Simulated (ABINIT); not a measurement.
Entries from a set of simulations; values are calculated unless marked as measured. Some values are withheld and marked by numbers in brackets.

## BiH3 (Pm-3m): zone-centre phonons

Symmetry: Pm-3m, No. 221, cubic system. The conventional cell has a = 4.175 Å, b = 4.175 Å, c = 4.175 Å, α = 90.00°, β = 90.00°, γ = 90.00°. Nearest to Bi lie 6 H at 2.09 Å. H has 2 Bi at 2.09 Å nearest. Farther neighbours are not listed.

```
method                                                                 : DFT PBEsol, scalar-relativistic, plane waves, PseudoDojo norm-conserving pseudopotentials
program                                                                : ABINIT 10.8.3
settings of one run                                                    : cutoff 40 Ha, 6×6×6 k-mesh, ecutsm 3 Ha, nonlocal form spherical harmonics, Gaussian occupations, smearing width 0.01 Ha, q point (0, 0, 0), tolvrs 1.00e-10
notes                                                                  : The structure was built from a prototype and need not be the compound’s stable phase. Spin-orbit coupling is left out, which can matter for the heavy elements here. In a metal the frequencies hang on the k mesh and the smearing, most of all near Kohn anomalies.
space group after relaxation                                           : Pm-3m
volume per atom                                                        : 18.2 Å³
highest optical zone-centre mode (no LO-TO term)                       : 448.7 cm⁻¹
lowest optical zone-centre mode                                        : [1]
imaginary optical modes at the zone centre (no q mesh in this session) : yes
```

## AlH3 (Pm-3m): zone-centre phonons

The structure is cubic, space group Pm-3m (No. 221). The conventional cell has a = 3.387 Å, b = 3.387 Å, c = 3.387 Å, α = 90.00°, β = 90.00°, γ = 90.00°. Nearest to Al lie 6 H at 1.69 Å. Nearest to H lie 2 Al at 1.69 Å. Farther neighbours are not listed.

```
Al H
1.0
     3.38711    0.00000    0.00000
     0.00000    3.38711    0.00000
     0.00000    0.00000    3.38711
Al H
1 3
Direct
  0.00000 0.00000 0.00000
  0.50000 0.00000 0.00000
  0.00000 0.50000 0.00000
  0.00000 0.00000 0.50000
```

```
method                                                                 : DFT LDA, scalar-relativistic, plane waves, HGH norm-conserving pseudopotentials
program                                                                : ABINIT 10.8.3
settings of one run                                                    : cutoff 35 Ha, 8×8×8 k-mesh, nonlocal form Legendre, fermi-dirac occupations, smearing width 0.01 Ha, q point (0, 0, 0), tolvrs 1.00e-10
notes                                                                  : The structure was built from a prototype and need not be the compound’s stable phase. The program’s warnings: Pseudopotential file pspxc: 1, not equal TO input ixc: 7 
. A gap of 0.33 eV stands on the final mesh although smearing was kept, so ε∞, Born charges and the LO-TO term are missing. These are harmonic frequencies: anharmonic shifts and widths and the lattice’s thermal expansion are left out. In a metal the frequencies hang on the k mesh and the smearing, most of all near Kohn anomalies.
space group after relaxation                                           : Pm-3m
volume per atom                                                        : 9.71 Å³
gap on the k-mesh                                                      : 0.331 eV
highest optical zone-centre mode (no LO-TO term)                       : 1878 cm⁻¹
lowest optical zone-centre mode                                        : 470.4 cm⁻¹
imaginary optical modes at the zone centre (no q mesh in this session) : none
```

At the LDA level the optical modes of AlH3 (Pm-3m) at the zone centre run from 470 to 1878 cm⁻¹. The base run prints -0.87 GPa, mostly the error of a finite basis; the relaxation, with a smoothed and higher cutoff, had brought the cell to rest.

Q: Give the missing entries.

[1] lowest optical zone-centre mode (BiH3): -1490 cm⁻¹. At the PBEsol level the optical modes of BiH3 (Pm-3m) at the zone centre run from 1490i to 449 cm⁻¹, so the structure is a saddle point, with 3 modes beyond 10i cm⁻¹ there.

Wall times in the study that this comes from, which may hold more runs than are used here (ABINIT, 4 atoms), on shared hosts:

| run | level | formula | k-mesh | cutoff | hardware | runs | wall time |
| --- | --- | --- | --- | --- | --- | --- | --- |
| single point | LDA | AlH3 | 6×6×6 | 35 Ha | 2 MPI ranks of Intel Xeon at 2.70GHz | 1 | 11 s |
| relax cell and atoms | LDA | AlH3 | 4×4×4 | 35 Ha | 2 MPI ranks of Intel Xeon at 2.70GHz | 1 | 33 s |
| relax cell and atoms | LDA | AlH3 | 6×6×6 | 35 Ha | 2 MPI ranks of Intel Xeon at 2.70GHz | 1 | 10 s |
| relax cell and atoms | LDA | AlH3 | 8×8×8 | 43 Ha | 2 MPI ranks of Intel Xeon at 2.70GHz | 1 | 52 s |
| single point | LDA | AlH3 | 8×8×8 | 35 Ha | 2 MPI ranks of Intel Xeon at 2.70GHz | 1 | 13 s |
| zone-centre linear response | LDA | AlH3 | 8×8×8 | 35 Ha | 2 MPI ranks of Intel Xeon at 2.70GHz | 1 | 73 s |
| zone-centre analysis | LDA | AlH3 | 8×8×8 | 35 Ha | 1 thread of Intel Xeon at 2.70GHz | 1 | 0.76 s |
| single point | PBEsol | BiH3 | 4×4×4 | 40 Ha | 2 MPI ranks of Intel Xeon at 2.70GHz | 1 | 31 s |
| relax cell and atoms | PBEsol | BiH3 | 4×4×4 | 32 Ha | 2 MPI ranks of Intel Xeon at 2.70GHz | 2 | 22 s to 2.9 min each |
| relax cell and atoms | PBEsol | BiH3 | 6×6×6 | 40 Ha | 2 MPI ranks of Intel Xeon at 2.70GHz | 1 | 2.9 min |
| single point | PBEsol | BiH3 | 6×6×6 | 40 Ha | 2 MPI ranks of Intel Xeon at 2.70GHz | 1 | 54 s |
| zone-centre linear response | PBEsol | BiH3 | 6×6×6 | 40 Ha | 2 MPI ranks of Intel Xeon at 2.70GHz | 1 | 4.8 min |
| zone-centre analysis | PBEsol | BiH3 | 6×6×6 | 40 Ha | 1 thread of Intel Xeon at 2.70GHz | 2 | 0.72 to 0.78 s each |

Each time is that of one step. Some steps read the files of earlier runs, which need not all be listed here.

[Host names and launcher messages were left out of these logs when they were recorded.]

[Logs are printed without paths, hosts, clocks, repeated set-up lines and the standing remarks that a program may print on its own settings, such as how far it seeks lower states.]

[Hosts, paths, dates, database ids (printed as entryN), source tags and the programs' standing remarks are cut or masked in the printed files.]
